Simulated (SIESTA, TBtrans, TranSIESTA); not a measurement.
# Green-function transport: 5 In atoms in a B chain, part 5 of 6

Wanted: T(E) and the current-voltage curve of 5 In atoms in a B chain. The current runs along the third cell vector; the first and last atoms are layers of the leads.

SIESTA 5.4.2, TranSIESTA 5.4.2 and TBtrans 5.4.2; LDA, numerical atomic orbitals (DZP), PseudoDojo norm-conserving files converted to PSML; Green functions with half-infinite leads (the session's first sound run).

So far, conductance (G₀): step 4 (T(E) at 0 V, case first run) 1.36. Also open channels of the lead: step 4 2.00.

### 8. Transmission and current under bias, bias 0.4 V

This step: LDA, numerical atomic orbitals (DZP), PseudoDojo norm-conserving files converted to PSML; open system by non-equilibrium Green functions (TBtrans 5.4.2).

The input, TBT.fdf:

```
TS.Voltage 0.4 eV
%block TBT.k
  1 0 0 0.0
  0 1 0 0.0
  0 0 1 0.0
%endblock TBT.k
%block TBT.Contour.line
  from -2.0125 eV to 2.0125 eV
  delta 0.025 eV
  method mid-rule
%endblock TBT.Contour.line
TBT.T.Bulk true
TBT.DOS.Gf true
TBT.T.Eig 3
TBT.Elecs.Eta 0.0001 eV
TBT.DOS.A true
TBT.Current.Orb true
%include DEV.fdf
```

Command:

```sh
$ OMP_NUM_THREADS=1 mpirun -n 4 tbtrans TBT.fdf > main.tbt0.4.out
```

Output:

```text
[set-up: chosen lines alone; mixer, timer, moment and ruler lines and repeats of a warning are left out throughout]
                           *  WELCOME TO TBtrans  *
reinit: Reading from file TBT.fdf
reinit: System Label: DEV
tbt: Number of transport k-points = 1
tbt: Electronic temperature (reference)             =  300.0000 K
tbt: Voltage                                        =    0.4000 Volts
tbt:           >> Electrodes <<
tbt: >> Left
tbt:   Chemical shift                               =    0.200000 eV
tbt:   Electronic temperature                       =  300.000000 K
[...]
tbt:   Electronic temperature                       =  300.000000 K
tbt:   Electrode self-energy imaginary Eta          =  0.1000E-03 eV
ts:              >> TBtrans contour <<
 Left principal cell is perfect!
 Right principal cell is perfect!
Region (9): [A]-device
  [ 6 -- 14 ]
  [ 1 -- 5 ]
  [ 6 -- 8 ]
  [ 15 -- 19 ]
  [ 12 -- 14 ]
Region (4): [TRI] device region
tbt: [memory] sum of electrode and sparse: 1.230 MB
tbt: Estimated file size of DEV.TBT.nc: 7.039 MB
[...]
Currents (ensure entire Fermi function window):
Left -> Right, V [V] / I [A]: 0.400000     V / 0.140034E-04 A
Left -> Right, V [V] / P [W]: 0.400000     V / -.221532E-05 W
```

It took 2.7 s on 4 MPI ranks of Arm Neoverse N1, shared host; peak memory 0.19 GiB.

One spin; bias 0.4 V; set to 0 where a lead has no channel. The transmission by energy, zero at the mean Fermi level:

| energy (eV) | transmission |
| --- | --- |
| -2.000 | 0 |
| -1.900 | 0 |
| -1.800 | 0 |
| -1.700 | 0 |
| -1.600 | 0 |
| -1.500 | 0 |
| -1.400 | 0 |
| -1.300 | 0 |
| -1.200 | 0 |
| -1.100 | 0 |
| -1.000 | 0 |
| -0.900 | 0 |
| -0.800 | 0 |
| -0.700 | 7.9e-5 |
| -0.600 | 3.7e-4 |
| -0.500 | 0.00120 |
| -0.400 | 0.00374 |
| -0.300 | 0.0128 |
| -0.200 | 0.0531 |
| -0.100 | 0.332 |
| 0.000 | 1.92 |
| 0.100 | 1.08 |
| 0.200 | 0.784 |
| 0.300 | 0.855 |
| 0.400 | 1.16 |
| 0.500 | 1.64 |
| 0.600 | 1.96 |
| 0.625 | 1.97 |
| 0.700 | 1.85 |
| 0.800 | 1.59 |
| 0.900 | 1.41 |
| 1.000 | 1.36 |
| 1.100 | 1.41 |
| 1.200 | 1.53 |
| 1.300 | 1.70 |
| 1.400 | 1.87 |
| 1.500 | 1.97 |
| 1.575 | 1.99 |
| 1.600 | 1.99 |
| 1.700 | 1.95 |
| 1.800 | 1.91 |
| 1.900 | 1.88 |
| 2.000 | 1.88 |

The current is 28.0 μA for both spins, so I/V is 0.904 G0. TBtrans prints one spin, half of that.

### 9. The open system under bias, bias 0.6 V

This step: LDA, numerical atomic orbitals (DZP), PseudoDojo norm-conserving files converted to PSML; open system by non-equilibrium Green functions (TranSIESTA 5.4.2).

The bias moves on to 0.6 V from the last converged density.

The input, DEV.fdf:

```
SystemLabel DEV
NumberOfAtoms 19
NumberOfSpecies 2
%block ChemicalSpeciesLabel
  1 5 B
  2 49 In
%endblock ChemicalSpeciesLabel
LatticeConstant 1.0 Ang
%block LatticeVectors
  9.000000 0.000000 0.000000
  0.000000 9.000000 0.000000
  0.000000 0.000000 36.403200
%endblock LatticeVectors
AtomicCoordinatesFormat Ang
%block AtomicCoordinatesAndAtomicSpecies
  4.500000 4.500000 0.775000 1
  4.500000 4.500000 2.325000 1
  4.500000 4.500000 3.875000 1
  4.500000 4.500000 5.425000 1
  4.500000 4.500000 6.975000 1
  4.500000 4.500000 8.525000 1
  4.500000 4.500000 10.075000 1
  4.500000 4.500000 12.301600 2
  4.500000 4.500000 15.251600 2
  4.500000 4.500000 18.201600 2
  4.500000 4.500000 21.151600 2
  4.500000 4.500000 24.101600 2
  4.500000 4.500000 26.328200 1
  4.500000 4.500000 27.878200 1
  4.500000 4.500000 29.428200 1
  4.500000 4.500000 30.978200 1
  4.500000 4.500000 32.528200 1
  4.500000 4.500000 34.078200 1
  4.500000 4.500000 35.628200 1
%endblock AtomicCoordinatesAndAtomicSpecies
XC.Functional LDA
XC.Authors PW92
PAO.BasisSize DZP
PAO.EnergyShift 0.01 Ry
PAO.SplitNorm 0.15
Mesh.Cutoff 250 Ry
ElectronicTemperature 300 K
Spin non-polarized
MaxSCFIterations 120
SCF.MustConverge true
SCF.DM.Tolerance 0.002
SCF.H.Tolerance 0.03 eV
TS.SCF.DM.Tolerance 0.0001
TS.SCF.H.Tolerance 3.675e-04 Ry
SCF.Mixer.Method Pulay
SCF.Mixer.Weight 0.1
SCF.Mixer.History 4
WriteMullikenPop 1
%block kgrid.MonkhorstPack
  1 0 0 0.0
  0 1 0 0.0
  0 0 5 0.0
%endblock kgrid.MonkhorstPack
%block TS.Elecs
  Left
  Right
%endblock TS.Elecs
%block TS.Elec.Left
  HS ELEC.TSHS
  DM-init bulk
  chemical-potential Left
  semi-inf-direction -A3
  electrode-position 1
  bulk true
  Eta 0.0001 eV
  Out-of-core true
  tbt.Out-of-core false
%endblock TS.Elec.Left
%block TS.Elec.Right
  HS ELEC.TSHS
  DM-init bulk
  chemical-potential Right
  semi-inf-direction +A3
  electrode-position end -1
  bulk true
  Eta 0.0001 eV
  Out-of-core true
  tbt.Out-of-core false
%endblock TS.Elec.Right
%block TS.ChemPots
  Left
  Right
%endblock TS.ChemPots
%block TS.ChemPot.Left
  mu V/2
  contour.eq
    begin
      C-Left
      T-Left
    end
%endblock TS.ChemPot.Left
%block TS.Contour.C-Left
  part circle
  from -40.0 eV + V/2 to -10 kT + V/2
  points 25
  method g-legendre
%endblock TS.Contour.C-Left
%block TS.Contour.T-Left
  part tail
  from prev to inf
  points 10
  method g-fermi
%endblock TS.Contour.T-Left
%block TS.ChemPot.Right
  mu -V/2
  contour.eq
    begin
      C-Right
      T-Right
    end
%endblock TS.ChemPot.Right
%block TS.Contour.C-Right
  part circle
  from -40.0 eV - V/2 to -10 kT - V/2
  points 25
  method g-legendre
%endblock TS.Contour.C-Right
%block TS.Contour.T-Right
  part tail
  from prev to inf
  points 10
  method g-fermi
%endblock TS.Contour.T-Right
TS.Elecs.Neglect.Principal true
TS.Contours.Eq.Pole 2.5 eV
%block TS.Contours.nEq
  neq
%endblock TS.Contours.nEq
%block TS.Contour.nEq.neq
  part line
  from -|V|/2 - 5 kT to |V|/2 + 5 kT
  delta 0.02 eV
  method mid-rule
%endblock TS.Contour.nEq.neq
SaveElectrostaticPotential true
DM.UseSaveDM true
SolutionMethod transiesta
TS.Voltage 0.6 eV
TS.SCF.dQ.Converge false
TS.Contours.nEq.Eta 0.005 eV
```

Command:

```sh
$ OMP_NUM_THREADS=1 mpirun -n 4 siesta DEV.fdf > main.scf0.6.out
```

Output:

```text
[...]
initatomlists: Number of atoms, orbitals, and projectors:     19   272   202
siesta: k-grid: Number of k-points = 3
ts: Voltage                                         =    0.6000 Volts
Attempting to read DM, EDM from TSDE file... Succeeded...
InitMesh: MESH = 90 x 90 x 360 = 2916000
[...]
iscf     Eharris(eV)        E_KS(eV)     FreeEng(eV)     dDmax    Ef(eV) dHmax(eV)
[...]
ts-scf:   25   -10607.378987   -10607.384164   -10607.384164  0.000436 -5.658486  0.006212
ts-q:    75.371    13.660     1.417    13.660     1.448 -0.104E+00
[...]
ts-q:    75.371    13.660     1.417    13.660     1.448 -0.104E+00
ts-scf:   28   -10607.390119   -10607.388328   -10607.388328  0.000078 -5.658486  0.004344
[...]
SCF Convergence by DM+H criterion
max |DM_out - DM_in|         :     0.0000777667
max |H_out - H_in|      (eV) :     0.0043438930
     Q(TS) - Q(dev)          :    -0.1035677378
SCF cycle converged after 28 iterations
Total charge                  [Q]  :    106.89643
Excess charge                [dQ]  : -1.03568E-01
siesta:         Total =  -10090.454597
siesta:         Fermi =      -5.658486
dhscf: Vacuum level (max, mean) =    0.150235   -0.776601 eV
Job completed
```

Run time: 37 s. Hardware: 4 MPI ranks; peak memory 1.2 GiB.

The potential energy less that at 0 V, bias 0.6 V oscillates, so the rows of the table below give means over windows of 2 Å about each position, cut where the curve ends. Its maxima inside the range that stand out by 2 % of the span (Å: eV): 7.2: 0.301, 9.8: 0.251, 16.5: -0.0874, 19.2: -0.0342, 21.2: 0.0247, 24.6: -0.310, 27.7: -0.189, 31.0: -0.272. Its minima: 5.3: 0.267, 8.7: 0.188, 15.4: -0.120, 17.5: -0.125, 20.0: -0.0573, 23.4: -0.376, 25.5: -0.352, 29.1: -0.313.

Electrostatic, mean over the points within 1.5 Å of the atoms' projections. Table of potential energy less that at 0 V, bias 0.6 V by z; means over each step:

| z (Å) | potential energy less that at 0 V, bias 0.6 V (eV) |
| --- | --- |
| 0 | 0.296 |
| 2 | 0.285 |
| 4 | 0.271 |
| 6 | 0.276 |
| 8 | 0.244 |
| 10 | 0.213 |
| 12 | 0.108 |
| 14 | -0.0395 |
| 16 | -0.104 |
| 18 | -0.0931 |
| 20 | -0.0364 |
| 22 | -0.119 |
| 24 | -0.339 |
| 26 | -0.284 |
| 28 | -0.228 |
| 30 | -0.289 |
| 32 | -0.274 |
| 34 | -0.285 |
| 36 | -0.296 |

The open region is not held to a fixed charge; it ends 0.10 electron under neutrality, which is much: levels can be shifted.

### 10. Transmission and current under bias, bias 0.6 V

This step: LDA, numerical atomic orbitals (DZP), PseudoDojo norm-conserving files converted to PSML; open system by non-equilibrium Green functions (TBtrans 5.4.2).

Edit TBT.fdf of step 8 so:

```diff
@@ -1,2 +1,2 @@
-TS.Voltage 0.4 eV
+TS.Voltage 0.6 eV
 %block TBT.k
```

Command:

```sh
$ OMP_NUM_THREADS=1 mpirun -n 4 tbtrans TBT.fdf > main.tbt0.6.out
```

Output:

```text
[set-up: chosen lines alone; mixer, timer, moment and ruler lines and repeats of a warning are left out throughout]
                           *  WELCOME TO TBtrans  *
reinit: Reading from file TBT.fdf
reinit: System Label: DEV
tbt: Number of transport k-points = 1
tbt: Electronic temperature (reference)             =  300.0000 K
tbt: Voltage                                        =    0.6000 Volts
tbt:           >> Electrodes <<
tbt: >> Left
tbt:   Chemical shift                               =    0.300000 eV
tbt:   Electronic temperature                       =  300.000000 K
[...]
tbt:   Electronic temperature                       =  300.000000 K
tbt:   Electrode self-energy imaginary Eta          =  0.1000E-03 eV
ts:              >> TBtrans contour <<
 Left principal cell is perfect!
 Right principal cell is perfect!
Region (9): [A]-device
  [ 6 -- 14 ]
  [ 1 -- 5 ]
  [ 6 -- 8 ]
  [ 15 -- 19 ]
  [ 12 -- 14 ]
Region (4): [TRI] device region
tbt: [memory] sum of electrode and sparse: 1.230 MB
tbt: Estimated file size of DEV.TBT.nc: 7.039 MB
[...]
Currents (ensure entire Fermi function window):
Left -> Right, V [V] / I [A]: 0.600000     V / 0.187116E-04 A
Left -> Right, V [V] / P [W]: 0.600000     V / -.461516E-05 W
```

Wall time 2.7 s (4 MPI ranks); peak memory 0.19 GiB.

One spin; bias 0.6 V; set to 0 where a lead has no channel. Transmission against energy, zero at the mean Fermi level:

energy (eV), transmission and a bar:
```
   -2.000       0.00 
   -1.900       0.00 
   -1.800       0.00 
   -1.700       0.00 
   -1.600       0.00 
   -1.500       0.00 
   -1.400       0.00 
   -1.300       0.00 
   -1.200       0.00 
   -1.100       0.00 
   -1.000       0.00 
   -0.900       0.00 
   -0.800       0.00 
   -0.700       0.00 
   -0.600       0.00 
   -0.500       0.00 
   -0.400       0.01 
   -0.300       0.03 
   -0.200       0.12 ##
   -0.100       0.91 ##############
   -0.050       1.85 ############################
    0.000       1.58 ########################
    0.100       0.86 #############
    0.200       0.77 ############
    0.300       0.93 ##############
    0.400       1.30 ####################
    0.500       1.75 ###########################
    0.575       1.91 #############################
    0.600       1.91 #############################
    0.700       1.72 ##########################
    0.800       1.51 #######################
    0.900       1.40 #####################
    1.000       1.40 #####################
    1.100       1.49 #######################
    1.200       1.64 #########################
    1.300       1.80 ###########################
    1.400       1.93 #############################
    1.500       1.97 ##############################
    1.600       1.95 ##############################
    1.700       1.89 #############################
    1.800       1.85 ############################
    1.900       1.84 ############################
    2.000       1.86 ############################
```

The current is 37.4 μA for both spins, so I/V is 0.805 G0. TBtrans prints one spin, half of that.

### 11. Transmission and current under bias, bias 0.8 V

The self-consistent run for this step, of the same form as before, is left out; it ended after 74 cycles with 0.11 electron out of balance. Its potential overshoots the leads' levels.

Edit TBT.fdf of step 10 so:

```diff
@@ -1,2 +1,2 @@
-TS.Voltage 0.6 eV
+TS.Voltage 0.8 eV
 %block TBT.k
```

Command:

```sh
$ OMP_NUM_THREADS=1 mpirun -n 4 tbtrans TBT.fdf > main.tbt0.8.out
```

Output:

```text
[set-up: chosen lines alone; mixer, timer, moment and ruler lines and repeats of a warning are left out throughout]
                           *  WELCOME TO TBtrans  *
reinit: Reading from file TBT.fdf
reinit: System Label: DEV
tbt: Number of transport k-points = 1
tbt: Electronic temperature (reference)             =  300.0000 K
tbt: Voltage                                        =    0.8000 Volts
tbt:           >> Electrodes <<
tbt: >> Left
tbt:   Chemical shift                               =    0.400000 eV
tbt:   Electronic temperature                       =  300.000000 K
[...]
tbt:   Electronic temperature                       =  300.000000 K
tbt:   Electrode self-energy imaginary Eta          =  0.1000E-03 eV
ts:              >> TBtrans contour <<
 Left principal cell is perfect!
 Right principal cell is perfect!
Region (9): [A]-device
  [ 6 -- 14 ]
  [ 1 -- 5 ]
  [ 6 -- 8 ]
  [ 15 -- 19 ]
  [ 12 -- 14 ]
Region (4): [TRI] device region
tbt: [memory] sum of electrode and sparse: 1.230 MB
tbt: Estimated file size of DEV.TBT.nc: 7.039 MB
[...]
Currents (ensure entire Fermi function window):
Left -> Right, V [V] / I [A]: 0.800000     V / 0.251933E-04 A
Left -> Right, V [V] / P [W]: 0.800000     V / -.783118E-05 W
```

Run time: 2.7 s. Hardware: 4 MPI ranks; peak memory 0.2 GiB.

One spin; bias 0.8 V; set to 0 where a lead has no channel. Transmission against energy, zero at the mean Fermi level:

| energy (eV) | transmission |
| --- | --- |
| -2.000 | 0 |
| -1.900 | 0 |
| -1.800 | 0 |
| -1.700 | 0 |
| -1.600 | 0 |
| -1.500 | 0 |
| -1.400 | 0 |
| -1.300 | 0 |
| -1.200 | 0 |
| -1.100 | 0 |
| -1.000 | 0 |
| -0.900 | 0 |
| -0.800 | 0 |
| -0.700 | 0 |
| -0.600 | 0 |
| -0.500 | 0.00410 |
| -0.400 | 0.0171 |
| -0.300 | 0.0681 |
| -0.200 | 0.399 |
| -0.100 | 1.78 |
| 0.000 | 0.992 |
| 0.100 | 0.733 |
| 0.200 | 0.793 |
| 0.300 | 1.06 |
| 0.400 | 1.49 |
| 0.500 | 1.80 |
| 0.525 | 1.81 |
| 0.600 | 1.73 |
| 0.700 | 1.51 |
| 0.800 | 1.37 |
| 0.900 | 1.33 |
| 1.000 | 1.39 |
| 1.100 | 1.53 |
| 1.200 | 1.70 |
| 1.300 | 1.86 |
| 1.400 | 1.94 |
| 1.450 | 1.94 |
| 1.500 | 1.93 |
| 1.600 | 1.88 |
| 1.700 | 1.82 |
| 1.800 | 1.80 |
| 1.900 | 1.81 |
| 2.000 | 1.85 |

The current is 50.4 μA for both spins, so I/V is 0.813 G0. TBtrans prints one spin, half of that. It rests on the potential of the step before, which overshoots the leads' levels, so it shares that doubt.

### 12. The open system under bias, bias 1 V

This step: LDA, numerical atomic orbitals (DZP), PseudoDojo norm-conserving files converted to PSML; open system by non-equilibrium Green functions (TranSIESTA 5.4.2).

The bias moves on to 1 V from the last converged density.

Edit DEV.fdf of step 9 so:

```diff
@@ -142,3 +142,3 @@
 SolutionMethod transiesta
-TS.Voltage 0.6 eV
+TS.Voltage 1.0 eV
 TS.SCF.dQ.Converge false
```

Command:

```sh
$ OMP_NUM_THREADS=1 mpirun -n 4 siesta DEV.fdf > main.scf1.out
```

Output:

```text
[...]
initatomlists: Number of atoms, orbitals, and projectors:     19   272   202
siesta: k-grid: Number of k-points = 3
ts: Voltage                                         =    1.0000 Volts
Attempting to read DM, EDM from TSDE file... Succeeded...
InitMesh: MESH = 90 x 90 x 360 = 2916000
[...]
iscf     Eharris(eV)        E_KS(eV)     FreeEng(eV)     dDmax    Ef(eV) dHmax(eV)
[...]
ts-scf:   83   -10606.660154   -10606.654713   -10606.654713  0.000545 -5.658486  0.007007
ts-q:    75.389    13.660     1.392    13.660     1.449 -0.109E+00
[...]
ts-q:    75.390    13.660     1.392    13.660     1.449 -0.108E+00
ts-scf:   86   -10606.652637   -10606.651958   -10606.651958  0.000061 -5.658486  0.004073
[...]
SCF Convergence by DM+H criterion
max |DM_out - DM_in|         :     0.0000606839
max |H_out - H_in|      (eV) :     0.0040734420
     Q(TS) - Q(dev)          :    -0.1083729333
SCF cycle converged after 86 iterations
Total charge                  [Q]  :    106.89163
Excess charge                [dQ]  : -1.08373E-01
siesta:         Total =  -10089.718227
siesta:         Fermi =      -5.658486
dhscf: Vacuum level (max, mean) =    0.350224   -0.788766 eV
Job completed
```

It took 1.7 min on 4 MPI ranks; peak memory 1.2 GiB.

The potential energy less that at 0 V, bias 1 V oscillates, so the rows of the table below give means over windows of 1 Å about each position, cut where the curve ends. Its maxima inside the range that stand out by 2 % of the span (Å: eV): 7.2: 0.502, 9.9: 0.371, 21.1: -0.00390, 24.3: -0.484, 26.7: -0.305, 31.3: -0.454. Its minima: 5.4: 0.437, 8.7: 0.252, 17.4: -0.279, 23.1: -0.711, 25.5: -0.823, 29.1: -0.528.

Electrostatic, mean over the points within 1.5 Å of the atoms' projections. Potential energy less that at 0 V, bias 1 V against z; means over each step:

| z (Å) | potential energy less that at 0 V, bias 1 V (eV) |
| --- | --- |
| 0 | 0.497 |
| 1 | 0.486 |
| 2 | 0.473 |
| 3 | 0.459 |
| 4 | 0.447 |
| 5 | 0.439 |
| 6 | 0.447 |
| 7 | 0.488 |
| 8 | 0.379 |
| 9 | 0.277 |
| 10 | 0.342 |
| 11 | 0.267 |
| 12 | 0.231 |
| 13 | 0.0280 |
| 14 | -0.0527 |
| 15 | -0.161 |
| 16 | -0.215 |
| 17 | -0.258 |
| 18 | -0.237 |
| 19 | -0.141 |
| 20 | -0.123 |
| 21 | -0.0286 |
| 22 | -0.309 |
| 23 | -0.672 |
| 24 | -0.526 |
| 25 | -0.677 |
| 26 | -0.617 |
| 27 | -0.333 |
| 28 | -0.376 |
| 29 | -0.507 |
| 30 | -0.482 |
| 31 | -0.456 |
| 32 | -0.456 |
| 33 | -0.463 |
| 34 | -0.473 |
| 35 | -0.485 |
| 36 | -0.496 |

The open region is not held to a fixed charge; it ends 0.11 electron under neutrality, which is much: levels can be shifted. The potential overshoots the leads' levels inside the junction.

### 13. Transmission and current under bias, bias 1 V

This step: LDA, numerical atomic orbitals (DZP), PseudoDojo norm-conserving files converted to PSML; open system by non-equilibrium Green functions (TBtrans 5.4.2).

Edit TBT.fdf of step 11 so:

```diff
@@ -1,2 +1,2 @@
-TS.Voltage 0.8 eV
+TS.Voltage 1.0 eV
 %block TBT.k
```

Command:

```sh
$ OMP_NUM_THREADS=1 mpirun -n 4 tbtrans TBT.fdf > main.tbt1.out
```

Output:

```text
[set-up: chosen lines alone; mixer, timer, moment and ruler lines and repeats of a warning are left out throughout]
                           *  WELCOME TO TBtrans  *
reinit: Reading from file TBT.fdf
reinit: System Label: DEV
tbt: Number of transport k-points = 1
tbt: Electronic temperature (reference)             =  300.0000 K
tbt: Voltage                                        =    1.0000 Volts
tbt:           >> Electrodes <<
tbt: >> Left
tbt:   Chemical shift                               =    0.500000 eV
tbt:   Electronic temperature                       =  300.000000 K
[...]
tbt:   Electronic temperature                       =  300.000000 K
tbt:   Electrode self-energy imaginary Eta          =  0.1000E-03 eV
ts:              >> TBtrans contour <<
 Left principal cell is perfect!
 Right principal cell is perfect!
Region (9): [A]-device
  [ 6 -- 14 ]
  [ 1 -- 5 ]
  [ 6 -- 8 ]
  [ 15 -- 19 ]
  [ 12 -- 14 ]
Region (4): [TRI] device region
tbt: [memory] sum of electrode and sparse: 1.230 MB
tbt: Estimated file size of DEV.TBT.nc: 7.039 MB
[...]
Currents (ensure entire Fermi function window):
Left -> Right, V [V] / I [A]:  1.00000     V / 0.314662E-04 A
Left -> Right, V [V] / P [W]:  1.00000     V / -.110291E-04 W
```

Wall time 2.8 s (4 MPI ranks); peak memory 0.2 GiB.

One spin; bias 1 V; set to 0 where a lead has no channel. Table of transmission by energy, zero at the mean Fermi level:

| energy (eV) | transmission |
| --- | --- |
| -2.000 | 0 |
| -1.900 | 0 |
| -1.800 | 0 |
| -1.700 | 0 |
| -1.600 | 0 |
| -1.500 | 0 |
| -1.400 | 0 |
| -1.300 | 0 |
| -1.200 | 0 |
| -1.100 | 0 |
| -1.000 | 0 |
| -0.900 | 0 |
| -0.800 | 0 |
| -0.700 | 0 |
| -0.600 | 0 |
| -0.500 | 0 |
| -0.400 | 0.0302 |
| -0.300 | 0.114 |
| -0.200 | 0.637 |
| -0.125 | 1.70 |
| -0.100 | 1.64 |
| 0.000 | 0.866 |
| 0.100 | 0.686 |
| 0.200 | 0.768 |
| 0.300 | 1.04 |
| 0.400 | 1.46 |
| 0.500 | 1.73 |
| 0.525 | 1.74 |
| 0.600 | 1.65 |
| 0.700 | 1.46 |
| 0.800 | 1.34 |
| 0.900 | 1.32 |
| 1.000 | 1.40 |
| 1.100 | 1.55 |
| 1.200 | 1.73 |
| 1.300 | 1.87 |
| 1.400 | 1.93 |
| 1.500 | 1.90 |
| 1.600 | 1.84 |
| 1.700 | 1.78 |
| 1.800 | 1.76 |
| 1.900 | 1.79 |
| 2.000 | 1.84 |

The current is 62.9 μA for both spins, so I/V is 0.812 G0. TBtrans prints one spin, half of that. It rests on the potential of the step before, which overshoots the leads' levels, so it shares that doubt.

(Continued in part 6 of 6.)

[Logs are printed without paths, hosts, clocks, repeated set-up lines and the standing remarks that a program may print on its own settings, such as how far it seeks lower states.]

[Hosts, paths, dates, database ids (printed as entryN), source tags and the programs' standing remarks are cut or masked in the printed files.]

[The hand estimate by Mott's formula is printed only where it lies within 25 % of the full integral.]
